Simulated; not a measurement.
## Random alloy of the diamond Si-Ge line, x = 0.25 (64 atoms): a reference run and its variants

The cell holds 64 atoms: 48 Si and 16 Ge. Cell: a = 11.084 Å, b = 11.084 Å, c = 11.084 Å, α = 90.0°, β = 90.0°, γ = 90.0°. It derives from Si (diamond Si-Ge) and Ge, repeated 2×2×2. Diamond Si-Ge: 64 atoms, 16 of 64 Si sites given to Ge at random, cell and internal coordinates interpolated linearly between the end members (Vegard's rule); not relaxed, displaced by a Gaussian of 0.02 Å. Lattice constants are starting values near those of PBE.

Geometry: as in the input.

Reference run: Kohn-Sham DFT, PBE, PAW (set soft_2), plane waves, cutoff 420 eV, Γ point, fermi-dirac smearing of 0.025 eV.

| Property | Result |
| --- | --- |
| r.m.s. force component | 0.3636 eV/Å |
| pressure | 0.3067 GPa |
| gap (highest filled to lowest empty level) | 0.6453 eV |
| SCF cycles | 8 |
| time | 15 s on 4 threads of Intel Xeon Platinum 8259CL at 2.50GHz (Skylake/Cascade Lake), shared host |

**Question.** The same geometry is run again with each of these changes. How far do the results move, and how long does each run take?
- functional HSE06
- functional r2SCAN (500 eV)
- functional LDA
- functional HSE06, support functions
- functional PBE0
- functional PBEsol
- functional B3LYP

Each row is set against the plane-wave reference (Kohn-Sham DFT, PBE, PAW (set soft_2), plane waves; r.m.s. force component 0.364 eV/Å). Times are for 4 threads of Intel Xeon Platinum 8259CL at 2.50GHz (Skylake/Cascade Lake), shared host. The reference's time includes grids, which some other runs skip.

```csv
run,"Δ force, r.m.s. (meV/Å)",share of r.m.s. force (%),Δ pressure (GPa),Δ gap (eV),cycles,time,host memory (GiB)
reference,-,-,-,-,8,15 s,1.4
functional HSE06,22.7,6.23,-1.84,0.607,20,2.7 min,3.4
functional r2SCAN (500 eV),28.7,7.91,-1.84,0.197,8,33 s,3.2
functional LDA,48.6,13.4,-3.81,-0.117,8,9.4 s,1.3
"functional HSE06, support functions",22.6,6.20,-1.84,0.607,11,13 min,9.9
functional PBE0,24.5,6.73,-2.04,1.29,23,3 min,3.4
functional PBEsol,30.5,8.40,-2.12,-0.114,8,11 s,1.5
functional B3LYP,21.5,5.91,0.593,1.23,20,3.1 min,3.4
```

Among the changes of functional, dispersion, potentials or spin set against this reference that can be judged, functional LDA moves the forces most, by 49 meV/Å r.m.s. (13 %). Left aside here: functional HSE06, support functions (23 meV/Å). The gap changes by +0.61 eV with HSE06. 

[Logs are printed without paths, hosts, clocks, repeated set-up lines and the standing remarks that a program may print on its own settings, such as how far it seeks lower states.]

[Hosts, paths, dates, database ids (printed as entryN), source tags and the programs' standing remarks are cut or masked in the printed files.]
